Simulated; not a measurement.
# BaCuSi in the AlB2 type: phonon-mediated transition temperature

Wanted: λ, ω_log and Tc of BaCuSi in the AlB2 type. The cell shown first is a relaxed one, from steps not shown here.

Main program and level: unnamed code; DFT LDA, scalar-relativistic, plane waves, PAW; PAW set soft_1.

The structure was built from a prototype and need not be the compound's stable phase.

## (1) The cell after earlier relaxation steps

It takes space group P-6m2 (No. 187, hexagonal). Conventional cell: a = 4.059 Å, b = 4.059 Å, c = 4.900 Å, α = 90.00°, β = 90.00°, γ = 120.00°. Nearest to Ba lie 6 Si at 3.39 Å and 6 Cu at 3.39 Å. Nearest to Si lie 3 Cu at 2.34 Å and 6 Ba at 3.39 Å. Nearest to Cu lie 3 Si at 2.34 Å and 6 Ba at 3.39 Å. Farther neighbours are not listed.

## (2) Coupling and resistivity: q 3×3×2, k 6×6×4, scattering 12×12×8

The run that gives the couplings also evaluates McMillan's and Allen and Dynes's formulas and, where asked, the Eliashberg equations, over a range of μ*.

input.yaml reads:

```yaml
crystal:
  lattice:
    - [4.0589290087, -2.4877e-06, 0.0]
    - [-2.0294623499, 3.5151368775, 0.0]
    - [0.0, 0.0, 4.900324385]
  atoms:
    - { symbol: Ba, position: [0.0, 0.0, 0.0] }
    - { symbol: Si, position: [0.3333333333, 0.6666666667, 0.5] }
    - { symbol: Cu, position: [0.6666666667, 0.3333333333, 0.5] }
kpoints:
  mp_grid: { grid: [6, 6, 4] }
hamiltonian:
  xc: lda
  pseudopotentials: { kind: paw, paw: { folder: soft_1 }, xc_functional: pbe }
scf:
  occupations: { method: methfessel_paxton, width: 0.2 }
output:
  eigenvalues: true
phonons:
  method: dfpt
  qmesh: [3, 3, 2]
  temperatures: { t_max: 1000, t_step: 50 }
  qpath:
    path:
      - [[0.0, 0.0, 0.0], [0.5, 0.0, 0.0], [0.33333333, 0.33333333, 0.0], [0.0, 0.0, 0.0], [0.0, 0.0, 0.5], [0.5, 0.0, 0.5], [0.33333333, 0.33333333, 0.5], [0.0, 0.0, 0.5]]
      - [[0.5, 0.0, 0.5], [0.5, 0.0, 0.0]]
      - [[0.33333333, 0.33333333, 0.5], [0.33333333, 0.33333333, 0.0]]
    npoints: 10
  electrical_resistivity:
    mesh: [12, 12, 8]
    temperatures: [20.0, 50.0, 77.0, 100.0, 150.0, 200.0, 300.0, 400.0, 600.0, 800.0]
  superconductivity: { mesh: [12, 12, 8] }
```

Run with:

```bash
$ dft run input.yaml --threads 4 --pin off --max-ram 12288MiB --backend cpu --events-out ev --progress --plain --runs-dir out
```

Numbers of over 12 decimals in the logs are rounded to 6 here.

The log of the run:

```text
Engine: dft, aarch64-unknown-linux-gnu
Pseudopotentials: kind: paw
Pseudopotential: Ba, paw, valence charge 10, recommended cutoff 420 eV (normal), soft_1/Ba.paw
Pseudopotential: Si, paw, valence charge 4, recommended cutoff 420 eV (normal), soft_1/Si.paw
Pseudopotential: Cu, paw, valence charge 19, recommended cutoff 420 eV (normal), soft_1/Cu.paw
Functional definition: SPW92
  exchange = slater_x
  correlation = pw_c
Crystal: 3 atoms, lattice volume = 69.916 Å³
Basis set: ecut = 420 eV, 1373 PW (Γ), exchange–correlation on 60×60×72 points (8 copies of the dense FFT grid, shifted against one another)
Bands: 21, of which v1, the nominal top of the filled ones, is band 17 counted from 1 (16 counted from 0)
Symmetry: 12 space group operations
k-points: 21 of 144 (time reversal used)
Non-local potential: Ba, projectors of the file, l = 0: 3, l = 1: 2, l = 2: 2, l = 3: 2
Non-local potential: Si, projectors of the file, l = 0: 2, l = 1: 2, l = 2: 1
Non-local potential: Cu, projectors of the file, l = 0: 3, l = 1: 2, l = 2: 3, l = 3: 1
PAW form: soft (Blöchl's): semilocal exchange-correlation on the pseudo side does not see the compensation charge
PAW frozen core: Ba, regenerated for the run's functional, and the local potential with it (the file was generated under x = pbe(κ = 0.804, μ = 0.219515), c = pbe(β = 0.066725))
PAW frozen core: Si, regenerated for the run's functional, and the local potential with it (the file was generated under x = pbe(κ = 0.804, μ = 0.219515), c = pbe(β = 0.066725))
PAW frozen core: Cu, regenerated for the run's functional, and the local potential with it (the file was generated under x = pbe(κ = 0.804, μ = 0.219515), c = pbe(β = 0.066725))
PAW one-centre angular grid: Ba, 194 points (default); XC on 64 Gauss nodes
PAW one-centre angular grid: Si, 110 points (default); XC on 64 Gauss nodes
PAW one-centre angular grid: Cu, 590 points (default); XC on 64 Gauss nodes
Initial density: superposition of atomic densities (chi_scale 0.1, normalization cell, long waves kept (reshape's long-wave potential 0.00 eV rms))
Initial wavefunctions: pseudopotential atomic-orbital guess
Functional: x = slater, c = lda
SCF iter   1: F=—  HF=-12963.152314 eV  |F-HF|=—  |Δ(HF+E_count)|=         —  Δρ=8.30e-1  dr2=4.19e2  ethr=3.10e-3  ⟨swp⟩=8.5  Hψ=2733  notcnv=0
preconditioner: auto → Kerker (q_TF=auto, 2.407 Å⁻¹)  [metal: Δε(μ)=0.016 eV  Ē_g=8.132 eV  σ=0.200 eV  W_gap=0.07  n_scr=20 (ndim 8)  ℏωp=21.3 eV  f_vac=0.000  D(μ)=7.10/eV (n_scr^D=96)]
SCF iter   2: F=—  HF=-12947.828447 eV  |F-HF|=—  |Δ(HF+E_count)|=    1.53e1  S|Δr|=    0.00e0  Δρ=2.71e-1  dr2=4.46e1  ethr=3.10e-3  ⟨swp⟩=4.0  Hψ=1314  notcnv=0
SCF iter   3: F=—  HF=-12945.613182 eV  |F-HF|=—  |Δ(HF+E_count)|=    2.22e0  S|Δr|=    0.00e0  Δρ=8.68e-2  dr2=5.83e0  ethr=3.10e-3  ⟨swp⟩=2.4  Hψ=867  notcnv=0  defer=1
SCF iter   4: F=—  HF=-12945.162667 eV  |F-HF|=—  |Δ(HF+E_count)|=   4.51e-1  S|Δr|=    0.00e0  Δρ=4.70e-2  dr2=1.67e0  ethr=3.10e-3  ⟨swp⟩=2.1  Hψ=843  notcnv=0  defer=2
SCF iter   5: F=—  HF=-12945.039277 eV  |F-HF|=—  |Δ(HF+E_count)|=   1.23e-1  S|Δr|=    0.00e0  Δρ=2.95e-2  dr2=7.62e-1  ethr=3.10e-3  ⟨swp⟩=1.0  Hψ=447  notcnv=0  defer=2
SCF iter   6: F=—  HF=-12944.944102 eV  |F-HF|=—  |Δ(HF+E_count)|=   9.52e-2  S|Δr|=    0.00e0  Δρ=1.50e-2  dr2=1.77e-1  ethr=2.31e-3  ⟨swp⟩=1.3  Hψ=609  notcnv=0  defer=2
SCF iter   7: F=—  HF=-12944.922020 eV  |F-HF|=—  |Δ(HF+E_count)|=   2.21e-2  S|Δr|=    0.00e0  Δρ=5.75e-3  dr2=2.18e-2  ethr=5.38e-4  ⟨swp⟩=1.1  Hψ=450  notcnv=0  defer=2
SCF iter   8: F=—  HF=-12944.919668 eV  |F-HF|=—  |Δ(HF+E_count)|=   2.35e-3  S|Δr|=    0.00e0  Δρ=5.96e-4  dr2=3.21e-4  ethr=6.60e-5  ⟨swp⟩=2.2  Hψ=616  notcnv=0  defer=3
SCF iter   9: F=—  HF=-12944.919717 eV  |F-HF|=—  |Δ(HF+E_count)|=   4.92e-5  S|Δr|=    0.00e0  Δρ=7.27e-4  dr2=5.08e-4  ethr=9.72e-7  ⟨swp⟩=2.3  Hψ=778  notcnv=0  defer=3
SCF iter  10: F=—  HF=-12944.919629 eV  |F-HF|=—  |Δ(HF+E_count)|=   8.75e-5  S|Δr|=    0.00e0  Δρ=1.70e-4  dr2=1.65e-5  ethr=9.72e-7  ⟨swp⟩=2.0  Hψ=572  notcnv=0  defer=3
[...]
SCF 1 converged in 15 iterations: F = -12944.919622 eV  dr2 = 1.16e-12
  greatest PAW one-centre occupation: 1.000 electrons in one spin orbital (limit 2), on the Cu atom at site 2 (counted from 0), in its partial waves of l = 0
phonons: the bands overlap, so this run is a metal and interpolates without the dipole-dipole term. If the crystal is really an insulator or semiconductor, its LO-TO splitting is missing
NSCF: frozen V_eff on 21 k-points
WARN: eigensolver did not converge (k=20): 1 band(s) unlocked after 20 sweeps at ethr=1.75e-12 eV (storage-precision floor; scheduled 1.00e-12 eV) (lowest unlocked band 20, counted from 0; max residual 3.26e-6 eV among the unlocked bands, 3.26e-6 eV over every band; other slots of this pass that fall short are told together in one closing line; warning suppressed until the next SCF loop or pass starts)
NSCF: frozen V_eff on 60 k-points
DFPT response loops at q = (0, 0, 0) (fractional): preconditioner auto → Kerker (q_TF=auto, 2.407 Å⁻¹) (partly filled bands, converged f_vac=0.000); β = 1.00, the filter's whole step (`scf.mixing.beta` (0.50) is not read by the response loops under this deck's `scf.mixing.preconditioner`; to damp them name `kerker` or `kerker_dos`, under which they read `scf.mixing.beta`, and type it under 1.00, their step now; both keys bind the ground state too); Broyden in place of MSR1
NSCF: frozen V_eff on 120 k-points
DFPT response loops at q = (0, 0, -0.5) (fractional): mixed as the last ones told, above
NSCF: frozen V_eff on 216 k-points
DFPT response loops at q = (0, 0.333333, 0) (fractional): mixed as the last ones told, above
NSCF: frozen V_eff on 216 k-points
DFPT response loops at q = (0, 0.333333, -0.5) (fractional): mixed as the last ones told, above
NSCF: frozen V_eff on 216 k-points
DFPT response loops at q = (0.333333, 0.333333, 0) (fractional): mixed as the last ones told, above
NSCF: frozen V_eff on 216 k-points
DFPT response loops at q = (0.333333, 0.333333, -0.5) (fractional): mixed as the last ones told, above
[...]
SCF iter   6: F=—  HF=-12944.944102 eV  |F-HF|=—  |Δ(HF+E_count)|=   9.52e-2  S|Δr|=    0.00e0  Δρ=1.50e-2  dr2=1.77e-1  ethr=2.31e-3  ⟨swp⟩=1.3  Hψ=609  notcnv=0  defer=2
SCF iter   7: F=—  HF=-12944.922020 eV  |F-HF|=—  |Δ(HF+E_count)|=   2.21e-2  S|Δr|=    0.00e0  Δρ=5.75e-3  dr2=2.18e-2  ethr=5.38e-4  ⟨swp⟩=1.1  Hψ=450  notcnv=0  defer=2
[...]
--- Electrical resistivity: potentials and phonons of a 3×3×2 supercell ---
  scattering by harmonic phonons alone, with no dipole-dipole term; scattering by other electrons, impurities, surfaces and spin disorder is left out, and so is spin–orbit coupling
  the resistivity is that of a variational response, whose dependence on the energy is improved iteratively
  at the Fermi level of each mesh (of a tensor a third of its trace):
           mesh   spin    states/(eV spin)  plasma energy (eV)         λ      λ_tr    ħω_log (meV)
        12×12×8                     1.2052              4.2531    0.5155    0.5984          12.504
          6×6×4                     2.7297              3.9857    1.5243    1.1816           9.381
  resistivity on the deck's mesh, µΩ·cm:
     T (K)       trace/3  mesh converged            xx            yy            zz    lowest order   relaxation time
     20.00     4.3763e-1              no     9.3403e-2     9.3402e-2      1.1261e0       6.6283e-1         4.9933e-1
     50.00      6.6250e0              no      1.7125e0      1.7125e0      1.6450e1        7.5515e0          6.6643e0
     77.00      1.5255e1              no      4.2018e0      4.2018e0      3.7362e1        1.6291e1          1.5181e1
    100.00      2.3128e1              no      6.5685e0      6.5685e0      5.6248e1        2.4197e1          2.2951e1
    150.00      4.0234e1              no      1.1794e1      1.1794e1      9.7113e1        4.1467e1          3.9846e1
    200.00      5.6560e1              no      1.6779e1      1.6779e1      1.3612e2        5.8289e1          5.5986e1
    300.00      8.6558e1              no      2.5817e1      2.5817e1      2.0804e2        9.0664e1          8.5649e1
    400.00      1.1383e2              no      3.3906e1      3.3906e1      2.7369e2        1.2192e2          1.1261e2
    600.00      1.6361e2              no      4.8533e1      4.8533e1      3.9378e2        1.8155e2          1.6181e2
    800.00      2.0998e2              no      6.2217e1      6.2217e1      5.0550e2        2.3776e2          2.0756e2
  mean free path at 20 K (of a tensor a third of its trace): 1519 nm by what each carries, 1006 by the Fermi surface alone
  mean free path at 50 K (of a tensor a third of its trace): 80.9 nm by what each carries, 57.2 by the Fermi surface alone
  mean free path at 77 K (of a tensor a third of its trace): 31.4 nm by what each carries, 23.7 by the Fermi surface alone
  mean free path at 100 K (of a tensor a third of its trace): 19.6 nm by what each carries, 15.3 by the Fermi surface alone
  mean free path at 150 K (of a tensor a third of its trace): 10.7 nm by what each carries, 8.58 by the Fermi surface alone
  mean free path at 200 K (of a tensor a third of its trace): 7.52 nm by what each carries, 6.05 by the Fermi surface alone
  mean free path at 300 K (of a tensor a third of its trace): 5.06 nm by what each carries, 3.94 by the Fermi surface alone
  Hall coefficient in a weak field at 300 K (a third of the trace): 3.176e-10 m³/C (how far it moves between the two finest meshes is not known); by each state's relaxation time: 3.299e-10 m³/C; by a constant relaxation time: 2.710e-10 m³/C
  mean free path at 400 K (of a tensor a third of its trace): 4.03 nm by what each carries, 3.00 by the Fermi surface alone
  Hall coefficient in a weak field at 400 K (a third of the trace): 3.410e-10 m³/C (how far it moves between the two finest meshes is not known); by each state's relaxation time: 3.540e-10 m³/C; by a constant relaxation time: 2.616e-10 m³/C
  mean free path at 600 K (of a tensor a third of its trace): 3.01 nm by what each carries, 2.09 by the Fermi surface alone
  Hall coefficient in a weak field at 600 K (a third of the trace): 3.695e-10 m³/C (how far it moves between the two finest meshes is not known); by each state's relaxation time: 3.832e-10 m³/C; by a constant relaxation time: 2.392e-10 m³/C
  mean free path at 800 K (of a tensor a third of its trace): 2.45 nm by what each carries, 1.63 by the Fermi surface alone
  Hall coefficient in a weak field at 800 K (a third of the trace): 3.766e-10 m³/C (how far it moves between the two finest meshes is not known); by each state's relaxation time: 3.900e-10 m³/C; by a constant relaxation time: 2.182e-10 m³/C
  the resistivity times a path that all electrons share, by the Fermi surface of the deck's mesh alone (a third of the trace): 2.649e-15 Ω·m²
  not converged in the mesh (λ; λ_tr; the resistivity at 20 K by 15.10 %; the resistivity at 50 K by 34.71 %; the resistivity at 77 K by 34.19 %; the resistivity at 100 K by 27.56 %; the resistivity at 150 K by 19.45 %; the resistivity at 200 K by 12.81 %; the resistivity at 300 K by 7.94 %; the resistivity at 400 K by 7.46 %; the resistivity at 600 K by 11.39 %; the resistivity at 800 K by 17.99 %): between neighbou [...]
  vibrations of 18 cells: unjudged by the run; compare a larger repeat
  the changes of the potential over all sites missed a rigid shift's by 0.00 % (the site terms' by 0.00 %)
  at the force constants' own smearing the fine mesh and the k-points of their solves give squared frequencies that differ by 64.8 % of the larger at the most, at (0.3333, 0.3333, -0.5)
--- Superconductivity: potentials and phonons of a 3×3×2 supercell ---
           mesh         λ    ħω_log (meV)  μ* declared at (meV)
        12×12×8    0.5155          12.504               16.621
          6×6×4    1.5243           9.381               12.065
  λ by the species' shares of the modes' patterns: Ba 0.2280, Si 0.1391, Cu 0.1485
  with the Fermi level up to 37.5 meV (the hardest mode) off, states and modes as they are: density of states 0.8133 to 1.3671 /eV of one spin and cell, λ 0.3917 to 0.5751
  transition temperature on the deck's mesh (K), isotropic and anisotropic, restricted to the Fermi surface (FSR) and over the full bandwidth (FBW), and the last with the density of states resolved in a narrower window:
        μ*   McMillan   Allen–Dynes      iso. FSR      iso. FBW    aniso. FSR    aniso. FBW  narrow window
      0.08      2.587         2.658         2.384         2.428         2.732         2.776          2.774
      0.10      1.985         2.035         1.776         1.806         2.092         2.120          2.121
      0.12      1.466         1.499         1.275         1.292         1.556         1.569          1.573
      0.13      1.237         1.264         1.064         1.075         1.325         1.332          1.338
      0.14      1.031         1.052         0.877         0.883         1.119         1.120          1.127
      0.16      0.682         0.695         0.572         0.570         0.774         0.766          0.774
      0.20      0.230         0.234         0.198         0.189         0.322         0.306          0.314
  isotope coefficients −∂ln Tc/∂ln M under μ* = 0.13, the force constants as they are, of the isotropic transitions restricted to the Fermi surface and over the full bandwidth: Ba 0.228 and 0.230, Si 0.024 and 0.026, Cu 0.091 and 0.092
  gaps at the Fermi level over the full bandwidth under μ* = 0.1, 0.530 K: 0.188 to 0.528 meV
  gaps at the Fermi level over the full bandwidth under μ* = 0.13, 0.333 K: 0.106 to 0.339 meV
  gaps at the Fermi level over the full bandwidth under μ* = 0.16, 0.191 K: 0.053 to 0.200 meV
  not converged in the mesh (λ, the transition temperature): between neighbouring meshes, the two finest first, λ moves by 195.67 % and the anisotropic transition temperature over the full bandwidth at μ* = 0.13 by 709.18 %; converged means that the two finest part by at most 2.00 % and 5.00 %
  vibrations of 18 cells: unjudged by the run; compare a larger repeat
  the changes of the potential over all sites missed a rigid shift's by 0.00 % (the site terms' by 0.00 %)
  at the force constants' own smearing the fine mesh and the k-points of their solves give squared frequencies that differ by 64.8 % of the larger at the most, at (0.3333, 0.3333, -0.5)
[key lines of the parts left out:]
SCF converged after 15 iterations
Free energy (F): -12944.919622 eV
Fermi energy:    9.562780 eV
```

The job ended after 9.2 min (4 threads of Arm Neoverse V2, shared host; peak memory 5.7 GiB; 36 min of CPU time).

Numbers from this step:

| Quantity | Value |
| --- | --- |
| volume per atom | 23.31 Å³/atom |
| metallic on mesh | yes |
| gap on the k-mesh | 0 eV |
| zero point energy | 0.07916 eV/cell |
| share of imaginary modes in the plain interpolation between solved wavevectors | 0 |
| highest frequency, solved or plainly interpolated | 301.4 cm⁻¹ |
| Debye temperature (second moment) | 304 K |
| resistivity at 300 K | 86.56 μΩ cm, mean of the axes |
| coupling constant λ | 0.5155 |
| density of states at the Fermi level | 1.205 states/eV a spin and cell |
| log mean phonon energy ħω_log | 12.5 meV |
| transport coupling constant λ_tr | 0.6233, 0.6233, 0.5487 (xx, yy, zz) |
| Drude plasma energy | 5.07, 5.07, 1.689 eV (xx, yy, zz) |
| resistivity times mean free path | 11.78, 11.78, 55.93 × 10⁻¹⁶ Ω m² (xx, yy, zz) |
| second-moment phonon energy ħω₂ | 16.62 meV |

Transition temperatures:

```
  μ*  McMillan Tc (K)  Allen–Dynes Tc (K)  isotropic Fermi-surface Tc (K)  isotropic full bandwidth Tc (K)  anisotropic Fermi-surface Tc (K)  anisotropic full bandwidth Tc (K)  anisotropic narrow window Tc (K)
0.08             2.59                2.66                            2.38                             2.43                              2.73                               2.78                              2.77
 0.1             1.99                2.04                            1.78                             1.81                              2.09                               2.12                              2.12
0.12             1.47                 1.5                            1.28                             1.29                              1.56                               1.57                              1.57
0.13             1.24                1.26                            1.06                             1.08                              1.33                               1.33                              1.34
0.14             1.03                1.05                           0.877                            0.883                              1.12                               1.12                              1.13
0.16            0.682               0.695                           0.572                             0.57                             0.774                              0.766                             0.774
 0.2             0.23               0.234                           0.198                            0.189                             0.322                              0.306                             0.314
```

[end of part 1 of 2]

[Logs are printed without paths, hosts, clocks, repeated set-up lines and the standing remarks that a program may print on its own settings, such as how far it seeks lower states.]

[Hosts, paths, dates, database ids (printed as entryN), source tags and the programs' standing remarks are cut or masked in the printed files.]
